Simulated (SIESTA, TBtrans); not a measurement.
# point contact of two Pb(111) tips, apexes (Pb and Pb) 3.41 Å apart as built, 3 x 3 cell: electron transport, first of a series, part 2 of 3

How does the conductance change along a series of junctions, the first being point contact of two Pb(111) tips, apexes (Pb and Pb) 3.41 Å apart as built, 3 x 3 cell? The current runs along the third cell vector; the first and last atoms are layers of the leads.

SIESTA 5.4.2 and TBtrans 5.4.2; PBE, numerical atomic orbitals (DZP), PseudoDojo norm-conserving files converted to PSML; Green functions with half-infinite leads (the session's first sound run).

So far, transmission at the Fermi level: step 4 (transmission at zero bias, case apex distance 3.41 Å) 2.01. Also open channels of the lead: step 4 12.1.

### Step 6. T(E) at 0 V, case apex distance 3.56 Å

This step: PBE, numerical atomic orbitals (DZP), PseudoDojo norm-conserving files converted to PSML; Hamiltonian of the periodic cell between leads' self-energies (TBtrans 5.4.2).

File TBT.fdf:

```
TS.Voltage 0 eV
TBT.HS DEV.TSHS
%block TBT.k
  4 0 0 0.0
  0 4 0 0.0
  0 0 1 0.0
%endblock TBT.k
%block TBT.Contour.line
  from -1.02 eV to 1.02 eV
  delta 0.04 eV
  method mid-rule
%endblock TBT.Contour.line
TBT.T.Bulk true
TBT.DOS.Gf true
TBT.T.Eig 3
TBT.Elecs.Eta 0.0001 eV
%include DEV.fdf
```

Started as:

```
OMP_NUM_THREADS=1 mpirun -n 4 tbtrans TBT.fdf > s1.tbt0.out
```

Elapsed: 12 min, on 4 MPI ranks of Intel Xeon Platinum 8375C at 2.90GHz (Ice Lake), shared host; peak memory 0.69 GiB.

One spin. Table of transmission by energy, zero at the Fermi level:

energy (eV), transmission and a bar from the least value:
```
   -1.000       0.57 ##
   -0.920       0.50 
   -0.880       0.50 
   -0.800       0.63 ###
   -0.720       0.74 ######
   -0.640       0.90 ##########
   -0.600       0.98 ############
   -0.520       1.11 ###############
   -0.440       1.20 #################
   -0.360       1.28 ###################
   -0.320       1.32 ####################
   -0.240       1.41 ######################
   -0.160       1.52 #########################
   -0.120       1.56 ##########################
   -0.040       1.68 #############################
    0.000       1.69 #############################
    0.040       1.71 ##############################
    0.080       1.72 ##############################
    0.120       1.71 ##############################
    0.160       1.69 #############################
    0.240       1.66 ############################
    0.320       1.68 #############################
    0.360       1.70 #############################
    0.440       1.69 #############################
    0.520       1.64 ############################
    0.600       1.65 ############################
    0.640       1.66 ############################
    0.720       1.64 ############################
    0.800       1.62 ###########################
    0.880       1.63 ############################
    0.920       1.67 #############################
    1.000       1.68 #############################
```

The conductance is 1.69 G0, 16 % under that of the case apex distance 3.41 Å. The largest eigenchannels at the Fermi level pass 0.71, 0.56 and 0.41 (means over the transverse mesh).

### Step 7. The junction at zero bias, case apex distance 3.96 Å

This step: PBE, numerical atomic orbitals (DZP), PseudoDojo norm-conserving files converted to PSML; periodic run of the junction (SIESTA 5.4.2).

Changed here: apex distance 3.96 Å.

File DEV.fdf:

```
SystemLabel DEV
NumberOfAtoms 71
NumberOfSpecies 1
%block ChemicalSpeciesLabel
  1 82 Pb
%endblock ChemicalSpeciesLabel
LatticeConstant 1.0 Ang
%block LatticeVectors
  10.670241 0.000000 0.000000
  5.335121 9.240700 0.000000
  0.000000 0.000000 32.710311
%endblock LatticeVectors
AtomicCoordinatesFormat Ang
%block AtomicCoordinatesAndAtomicSpecies
  0.000000 0.000000 1.452036 1
  1.778374 3.080233 1.452036 1
  3.556747 6.160467 1.452036 1
  3.556747 0.000000 1.452036 1
  5.335121 3.080233 1.452036 1
  7.113494 6.160467 1.452036 1
  7.113494 0.000000 1.452036 1
  8.891868 3.080233 1.452036 1
  10.670241 6.160467 1.452036 1
  1.778374 1.026744 4.356108 1
  3.556747 4.106978 4.356108 1
  5.335121 7.187211 4.356108 1
  5.335121 1.026744 4.356108 1
  7.113494 4.106978 4.356108 1
  8.891868 7.187211 4.356108 1
  8.891868 1.026744 4.356108 1
  10.670241 4.106978 4.356108 1
  12.448615 7.187211 4.356108 1
  3.556747 2.053489 7.260180 1
  5.335121 5.133722 7.260180 1
  7.113494 8.213956 7.260180 1
  7.113494 2.053489 7.260180 1
  8.891868 5.133722 7.260180 1
  10.670241 8.213956 7.260180 1
  10.670241 2.053489 7.260180 1
  12.448615 5.133722 7.260180 1
  14.226988 8.213956 7.260180 1
  8.891868 3.080233 10.164251 1
  7.113494 6.160467 10.164251 1
  5.335121 3.080233 10.164251 1
  7.113494 4.106978 12.923120 1
  7.113494 4.106978 16.883120 1
  8.891868 3.080233 19.641988 1
  7.113494 6.160467 19.641988 1
  5.335121 3.080233 19.641988 1
  3.556747 2.053489 22.546060 1
  5.335121 5.133722 22.546060 1
  7.113494 8.213956 22.546060 1
  7.113494 2.053489 22.546060 1
  8.891868 5.133722 22.546060 1
  10.670241 8.213956 22.546060 1
  10.670241 2.053489 22.546060 1
  12.448615 5.133722 22.546060 1
  14.226988 8.213956 22.546060 1
  0.000000 0.000000 25.450132 1
  1.778374 3.080233 25.450132 1
  3.556747 6.160467 25.450132 1
  3.556747 0.000000 25.450132 1
  5.335121 3.080233 25.450132 1
  7.113494 6.160467 25.450132 1
  7.113494 0.000000 25.450132 1
  8.891868 3.080233 25.450132 1
  10.670241 6.160467 25.450132 1
  1.778374 1.026744 28.354204 1
  3.556747 4.106978 28.354204 1
  5.335121 7.187211 28.354204 1
  5.335121 1.026744 28.354204 1
  7.113494 4.106978 28.354204 1
  8.891868 7.187211 28.354204 1
  8.891868 1.026744 28.354204 1
  10.670241 4.106978 28.354204 1
  12.448615 7.187211 28.354204 1
  3.556747 2.053489 31.258275 1
  5.335121 5.133722 31.258275 1
  7.113494 8.213956 31.258275 1
  7.113494 2.053489 31.258275 1
  8.891868 5.133722 31.258275 1
  10.670241 8.213956 31.258275 1
  10.670241 2.053489 31.258275 1
  12.448615 5.133722 31.258275 1
  14.226988 8.213956 31.258275 1
%endblock AtomicCoordinatesAndAtomicSpecies
XC.Functional GGA
XC.Authors PBE
PAO.BasisSize DZP
PAO.EnergyShift 0.01 Ry
PAO.SplitNorm 0.15
Mesh.Cutoff 250 Ry
ElectronicTemperature 300 K
Spin non-polarized
MaxSCFIterations 200
SCF.MustConverge true
SCF.DM.Tolerance 0.0001
SCF.H.Tolerance 0.001 eV
SCF.Mixer.Method Pulay
SCF.Mixer.Weight 0.05
SCF.Mixer.History 10
WriteMullikenPop 1
%block kgrid.MonkhorstPack
  2 0 0 0.0
  0 2 0 0.0
  0 0 2 0.0
%endblock kgrid.MonkhorstPack
%block TS.Elecs
  Left
  Right
%endblock TS.Elecs
%block TS.Elec.Left
  HS ELEC.TSHS
  chemical-potential Left
  semi-inf-direction -A3
  electrode-position 1
  bulk false
  Eta 0.0001 eV
  Out-of-core true
  tbt.Out-of-core false
%endblock TS.Elec.Left
%block TS.Elec.Right
  HS ELEC.TSHS
  chemical-potential Right
  semi-inf-direction +A3
  electrode-position end -1
  bulk false
  Eta 0.0001 eV
  Out-of-core true
  tbt.Out-of-core false
%endblock TS.Elec.Right
%block TS.ChemPots
  Left
  Right
%endblock TS.ChemPots
%block TS.ChemPot.Left
  mu V/2
  contour.eq
    begin
      C-Left
      T-Left
    end
%endblock TS.ChemPot.Left
%block TS.Contour.C-Left
  part circle
  from -40.0 eV + V/2 to -10 kT + V/2
  points 25
  method g-legendre
%endblock TS.Contour.C-Left
%block TS.Contour.T-Left
  part tail
  from prev to inf
  points 10
  method g-fermi
%endblock TS.Contour.T-Left
%block TS.ChemPot.Right
  mu -V/2
  contour.eq
    begin
      C-Right
      T-Right
    end
%endblock TS.ChemPot.Right
%block TS.Contour.C-Right
  part circle
  from -40.0 eV - V/2 to -10 kT - V/2
  points 25
  method g-legendre
%endblock TS.Contour.C-Right
%block TS.Contour.T-Right
  part tail
  from prev to inf
  points 10
  method g-fermi
%endblock TS.Contour.T-Right
TS.Elecs.Neglect.Principal true
TS.Contours.Eq.Pole 2.5 eV
%block TS.Contours.nEq
  neq
%endblock TS.Contours.nEq
%block TS.Contour.nEq.neq
  part line
  from -|V|/2 - 5 kT to |V|/2 + 5 kT
  delta 0.02 eV
  method mid-rule
%endblock TS.Contour.nEq.neq
SaveElectrostaticPotential true
DM.UseSaveDM true
SolutionMethod diagon
TS.HS.Save true
```

Started as:

```
OMP_NUM_THREADS=1 mpirun -n 4 siesta DEV.fdf > s2.scf0.out
```

Elapsed: 5.4 min, on 4 MPI ranks; peak memory 2 GiB.

### Step 8. Transmission at zero bias, case apex distance 3.96 Å

This step: PBE, numerical atomic orbitals (DZP), PseudoDojo norm-conserving files converted to PSML; Hamiltonian of the periodic cell between leads' self-energies (TBtrans 5.4.2).

TBT.fdf is that of step 6.

Started as:

```
OMP_NUM_THREADS=1 mpirun -n 4 tbtrans TBT.fdf > s2.tbt0.out
```

The job ended after 12 min (4 MPI ranks; peak memory 0.69 GiB).

One spin. The transmission by energy, zero at the Fermi level:

energy (eV), transmission and a bar from the least value:
```
   -1.000       0.33 #
   -0.960       0.30 
   -0.880       0.30 
   -0.840       0.35 ##
   -0.800       0.38 ###
   -0.720       0.43 #####
   -0.680       0.47 ######
   -0.640       0.52 ########
   -0.560       0.61 ###########
   -0.520       0.65 ############
   -0.440       0.74 ###############
   -0.400       0.78 ################
   -0.360       0.80 #################
   -0.280       0.82 ##################
   -0.240       0.81 ##################
   -0.200       0.81 ##################
   -0.120       0.86 ###################
   -0.080       0.91 #####################
   -0.040       0.92 #####################
    0.000       0.93 ######################
    0.040       0.96 #######################
    0.080       0.99 ########################
    0.120       0.99 ########################
    0.200       0.99 ########################
    0.240       1.01 ########################
    0.280       1.02 #########################
    0.360       1.06 ##########################
    0.400       1.07 ##########################
    0.440       1.07 ##########################
    0.520       1.06 ##########################
    0.560       1.08 ###########################
    0.640       1.10 ###########################
    0.680       1.11 ############################
    0.720       1.11 ############################
    0.800       1.12 ############################
    0.840       1.13 ############################
    0.880       1.13 #############################
    0.960       1.17 ##############################
    1.000       1.18 ##############################
```

The conductance is 0.940 G0, 0.47 times that of the case apex distance 3.41 Å. The largest eigenchannels at the Fermi level pass 0.48, 0.28 and 0.18 (means over the transverse mesh).

### Step 9. The junction at zero bias, case apex distance 4.46 Å

This step: PBE, numerical atomic orbitals (DZP), PseudoDojo norm-conserving files converted to PSML; periodic run of the junction (SIESTA 5.4.2).

Changed here: apex distance 4.46 Å.

DEV.fdf, as its differences from that of step 7:

```diff
@@ -10,3 +10,3 @@
   5.335121 9.240700 0.000000
-  0.000000 0.000000 32.710311
+  0.000000 0.000000 33.210311
 %endblock LatticeVectors
@@ -45,42 +45,42 @@
   7.113494 4.106978 12.923120 1
-  7.113494 4.106978 16.883120 1
-  8.891868 3.080233 19.641988 1
-  7.113494 6.160467 19.641988 1
-  5.335121 3.080233 19.641988 1
-  3.556747 2.053489 22.546060 1
-  5.335121 5.133722 22.546060 1
-  7.113494 8.213956 22.546060 1
-  7.113494 2.053489 22.546060 1
-  8.891868 5.133722 22.546060 1
-  10.670241 8.213956 22.546060 1
-  10.670241 2.053489 22.546060 1
-  12.448615 5.133722 22.546060 1
-  14.226988 8.213956 22.546060 1
-  0.000000 0.000000 25.450132 1
-  1.778374 3.080233 25.450132 1
-  3.556747 6.160467 25.450132 1
-  3.556747 0.000000 25.450132 1
-  5.335121 3.080233 25.450132 1
-  7.113494 6.160467 25.450132 1
-  7.113494 0.000000 25.450132 1
-  8.891868 3.080233 25.450132 1
-  10.670241 6.160467 25.450132 1
-  1.778374 1.026744 28.354204 1
-  3.556747 4.106978 28.354204 1
-  5.335121 7.187211 28.354204 1
-  5.335121 1.026744 28.354204 1
-  7.113494 4.106978 28.354204 1
-  8.891868 7.187211 28.354204 1
-  8.891868 1.026744 28.354204 1
-  10.670241 4.106978 28.354204 1
-  12.448615 7.187211 28.354204 1
-  3.556747 2.053489 31.258275 1
-  5.335121 5.133722 31.258275 1
-  7.113494 8.213956 31.258275 1
-  7.113494 2.053489 31.258275 1
-  8.891868 5.133722 31.258275 1
-  10.670241 8.213956 31.258275 1
-  10.670241 2.053489 31.258275 1
-  12.448615 5.133722 31.258275 1
-  14.226988 8.213956 31.258275 1
+  7.113494 4.106978 17.383120 1
+  8.891868 3.080233 20.141988 1
+  7.113494 6.160467 20.141988 1
+  5.335121 3.080233 20.141988 1
+  3.556747 2.053489 23.046060 1
+  5.335121 5.133722 23.046060 1
+  7.113494 8.213956 23.046060 1
+  7.113494 2.053489 23.046060 1
+  8.891868 5.133722 23.046060 1
+  10.670241 8.213956 23.046060 1
+  10.670241 2.053489 23.046060 1
+  12.448615 5.133722 23.046060 1
+  14.226988 8.213956 23.046060 1
+  0.000000 0.000000 25.950132 1
+  1.778374 3.080233 25.950132 1
+  3.556747 6.160467 25.950132 1
+  3.556747 0.000000 25.950132 1
+  5.335121 3.080233 25.950132 1
+  7.113494 6.160467 25.950132 1
+  7.113494 0.000000 25.950132 1
+  8.891868 3.080233 25.950132 1
+  10.670241 6.160467 25.950132 1
+  1.778374 1.026744 28.854204 1
+  3.556747 4.106978 28.854204 1
+  5.335121 7.187211 28.854204 1
+  5.335121 1.026744 28.854204 1
+  7.113494 4.106978 28.854204 1
+  8.891868 7.187211 28.854204 1
+  8.891868 1.026744 28.854204 1
+  10.670241 4.106978 28.854204 1
+  12.448615 7.187211 28.854204 1
+  3.556747 2.053489 31.758275 1
+  5.335121 5.133722 31.758275 1
+  7.113494 8.213956 31.758275 1
+  7.113494 2.053489 31.758275 1
+  8.891868 5.133722 31.758275 1
+  10.670241 8.213956 31.758275 1
+  10.670241 2.053489 31.758275 1
+  12.448615 5.133722 31.758275 1
+  14.226988 8.213956 31.758275 1
 %endblock AtomicCoordinatesAndAtomicSpecies
```

Started as:

```
OMP_NUM_THREADS=1 mpirun -n 4 siesta DEV.fdf > s3.scf0.out
```

It took 5.3 min on 4 MPI ranks; peak memory 2 GiB.

The largest force on an atom between the electrode layers is 1.2 eV/Å, so this geometry lies well off its minimum at this level.

### Step 10. T(E) at 0 V, case apex distance 4.46 Å

This step: PBE, numerical atomic orbitals (DZP), PseudoDojo norm-conserving files converted to PSML; Hamiltonian of the periodic cell between leads' self-energies (TBtrans 5.4.2).

TBT.fdf is that of step 8.

Started as:

```
OMP_NUM_THREADS=1 mpirun -n 4 tbtrans TBT.fdf > s3.tbt0.out
```

It took 12 min on 4 MPI ranks; peak memory 0.69 GiB.

One spin. The transmission by energy, zero at the Fermi level:

energy (eV), transmission and a bar from the least value:
```
   -1.000      0.141 #
   -0.960      0.128 
   -0.880      0.129 
   -0.840      0.155 #
   -0.800      0.167 ##
   -0.720      0.192 ###
   -0.680      0.208 ####
   -0.640      0.228 #####
   -0.560      0.270 #######
   -0.520      0.290 ########
   -0.440      0.332 ###########
   -0.400      0.351 ############
   -0.360      0.356 ############
   -0.280      0.357 ############
   -0.240      0.340 ###########
   -0.200      0.335 ###########
   -0.120      0.351 ###########
   -0.080      0.369 ############
   -0.040      0.376 #############
    0.000      0.383 #############
    0.040      0.399 ##############
    0.080      0.419 ###############
    0.120      0.434 ################
    0.200      0.456 #################
    0.240      0.471 ##################
    0.280      0.486 ##################
    0.360      0.516 ####################
    0.400      0.525 ####################
    0.440      0.534 #####################
    0.520      0.549 ######################
    0.560      0.567 #######################
    0.640      0.605 #########################
    0.680      0.619 #########################
    0.720      0.632 ##########################
    0.800      0.657 ###########################
    0.840      0.670 ############################
    0.880      0.668 ############################
    0.960      0.696 #############################
    1.000      0.710 ##############################
```

The conductance is 0.387 G0, 0.19 times that of the case apex distance 3.41 Å. The largest eigenchannels at the Fermi level pass 0.25, 0.085 and 0.052 (means over the transverse mesh). By hand: Mott's formula S = −(π²k²T/3e) d ln T/dE has the factor 7.33 µV/K × eV at 300 K; T(−0.05 eV) = 0.3739 and T(+0.05 eV) = 0.4041 give a slope of 0.778 per eV and S ≈ -5.70 µV/K, against -5.96 from the full integral.

### Step 11. The junction at zero bias, case apex distance 5.06 Å

This step: PBE, numerical atomic orbitals (DZP), PseudoDojo norm-conserving files converted to PSML; periodic run of the junction (SIESTA 5.4.2).

Changed here: apex distance 5.06 Å.

DEV.fdf, as its differences from that of step 9:

```diff
@@ -10,3 +10,3 @@
   5.335121 9.240700 0.000000
-  0.000000 0.000000 33.210311
+  0.000000 0.000000 33.810311
 %endblock LatticeVectors
@@ -45,42 +45,42 @@
   7.113494 4.106978 12.923120 1
-  7.113494 4.106978 17.383120 1
-  8.891868 3.080233 20.141988 1
-  7.113494 6.160467 20.141988 1
-  5.335121 3.080233 20.141988 1
-  3.556747 2.053489 23.046060 1
-  5.335121 5.133722 23.046060 1
-  7.113494 8.213956 23.046060 1
-  7.113494 2.053489 23.046060 1
-  8.891868 5.133722 23.046060 1
-  10.670241 8.213956 23.046060 1
-  10.670241 2.053489 23.046060 1
-  12.448615 5.133722 23.046060 1
-  14.226988 8.213956 23.046060 1
-  0.000000 0.000000 25.950132 1
-  1.778374 3.080233 25.950132 1
-  3.556747 6.160467 25.950132 1
-  3.556747 0.000000 25.950132 1
-  5.335121 3.080233 25.950132 1
-  7.113494 6.160467 25.950132 1
-  7.113494 0.000000 25.950132 1
-  8.891868 3.080233 25.950132 1
-  10.670241 6.160467 25.950132 1
-  1.778374 1.026744 28.854204 1
-  3.556747 4.106978 28.854204 1
-  5.335121 7.187211 28.854204 1
-  5.335121 1.026744 28.854204 1
-  7.113494 4.106978 28.854204 1
-  8.891868 7.187211 28.854204 1
-  8.891868 1.026744 28.854204 1
-  10.670241 4.106978 28.854204 1
-  12.448615 7.187211 28.854204 1
-  3.556747 2.053489 31.758275 1
-  5.335121 5.133722 31.758275 1
-  7.113494 8.213956 31.758275 1
-  7.113494 2.053489 31.758275 1
-  8.891868 5.133722 31.758275 1
-  10.670241 8.213956 31.758275 1
-  10.670241 2.053489 31.758275 1
-  12.448615 5.133722 31.758275 1
-  14.226988 8.213956 31.758275 1
+  7.113494 4.106978 17.983120 1
+  8.891868 3.080233 20.741988 1
+  7.113494 6.160467 20.741988 1
+  5.335121 3.080233 20.741988 1
+  3.556747 2.053489 23.646060 1
+  5.335121 5.133722 23.646060 1
+  7.113494 8.213956 23.646060 1
+  7.113494 2.053489 23.646060 1
+  8.891868 5.133722 23.646060 1
+  10.670241 8.213956 23.646060 1
+  10.670241 2.053489 23.646060 1
+  12.448615 5.133722 23.646060 1
+  14.226988 8.213956 23.646060 1
+  0.000000 0.000000 26.550132 1
+  1.778374 3.080233 26.550132 1
+  3.556747 6.160467 26.550132 1
+  3.556747 0.000000 26.550132 1
+  5.335121 3.080233 26.550132 1
+  7.113494 6.160467 26.550132 1
+  7.113494 0.000000 26.550132 1
+  8.891868 3.080233 26.550132 1
+  10.670241 6.160467 26.550132 1
+  1.778374 1.026744 29.454204 1
+  3.556747 4.106978 29.454204 1
+  5.335121 7.187211 29.454204 1
+  5.335121 1.026744 29.454204 1
+  7.113494 4.106978 29.454204 1
+  8.891868 7.187211 29.454204 1
+  8.891868 1.026744 29.454204 1
+  10.670241 4.106978 29.454204 1
+  12.448615 7.187211 29.454204 1
+  3.556747 2.053489 32.358275 1
+  5.335121 5.133722 32.358275 1
+  7.113494 8.213956 32.358275 1
+  7.113494 2.053489 32.358275 1
+  8.891868 5.133722 32.358275 1
+  10.670241 8.213956 32.358275 1
+  10.670241 2.053489 32.358275 1
+  12.448615 5.133722 32.358275 1
+  14.226988 8.213956 32.358275 1
 %endblock AtomicCoordinatesAndAtomicSpecies
```

Started as:

```
OMP_NUM_THREADS=1 mpirun -n 4 siesta DEV.fdf > s4.scf0.out
```

Wall time 5.2 min (4 MPI ranks); peak memory 2 GiB.

The largest force on an atom between the electrode layers is 1.3 eV/Å, so this geometry lies well off its minimum at this level.

### Step 12. T(E) at 0 V, case apex distance 5.06 Å

This step: PBE, numerical atomic orbitals (DZP), PseudoDojo norm-conserving files converted to PSML; Hamiltonian of the periodic cell between leads' self-energies (TBtrans 5.4.2).

TBT.fdf is that of step 10.

Started as:

```
OMP_NUM_THREADS=1 mpirun -n 4 tbtrans TBT.fdf > s4.tbt0.out
```

Wall time 12 min (4 MPI ranks); peak memory 0.69 GiB.

One spin. Transmission against energy, zero at the Fermi level:

energy (eV), transmission and a bar from the least value:
```
   -1.000      0.040 
   -0.960      0.036 
   -0.880      0.037 
   -0.840      0.045 #
   -0.800      0.048 #
   -0.720      0.056 ##
   -0.680      0.061 ###
   -0.640      0.067 ###
   -0.560      0.080 #####
   -0.520      0.086 #####
   -0.440      0.098 #######
   -0.400      0.104 #######
   -0.360      0.105 ########
   -0.280      0.103 #######
   -0.240      0.097 #######
   -0.200      0.095 ######
   -0.120      0.101 #######
   -0.080      0.105 ########
   -0.040      0.107 ########
    0.000      0.110 ########
    0.040      0.116 #########
    0.080      0.124 ##########
    0.120      0.132 ##########
    0.200      0.145 ############
    0.240      0.153 #############
    0.280      0.160 ##############
    0.360      0.175 ###############
    0.400      0.180 ################
    0.440      0.187 #################
    0.520      0.199 ##################
    0.560      0.209 ###################
    0.640      0.233 ######################
    0.680      0.243 #######################
    0.720      0.252 ########################
    0.800      0.271 ##########################
    0.840      0.281 ###########################
    0.880      0.280 ###########################
    0.960      0.299 #############################
    1.000      0.309 ##############################
```

The conductance is 0.112 G0, 0.056 times that of the case apex distance 3.41 Å. The largest eigenchannels at the Fermi level pass 0.083, 0.017 and 0.010 (means over the transverse mesh). The thermopower is negative, since T(E) rises through the Fermi level. By hand: Mott's formula S = −(π²k²T/3e) d ln T/dE has the factor 7.33 µV/K × eV at 300 K; T(−0.05 eV) = 0.1068 and T(+0.05 eV) = 0.1181 give a slope of 1.00 per eV and S ≈ -7.36 µV/K, against -7.78 from the full integral.

(Continued in part 3 of 3.)

[Logs are printed without paths, hosts, clocks, repeated set-up lines and the standing remarks that a program may print on its own settings, such as how far it seeks lower states.]

[Hosts, paths, dates, database ids (printed as entryN), source tags and the programs' standing remarks are cut or masked in the printed files.]
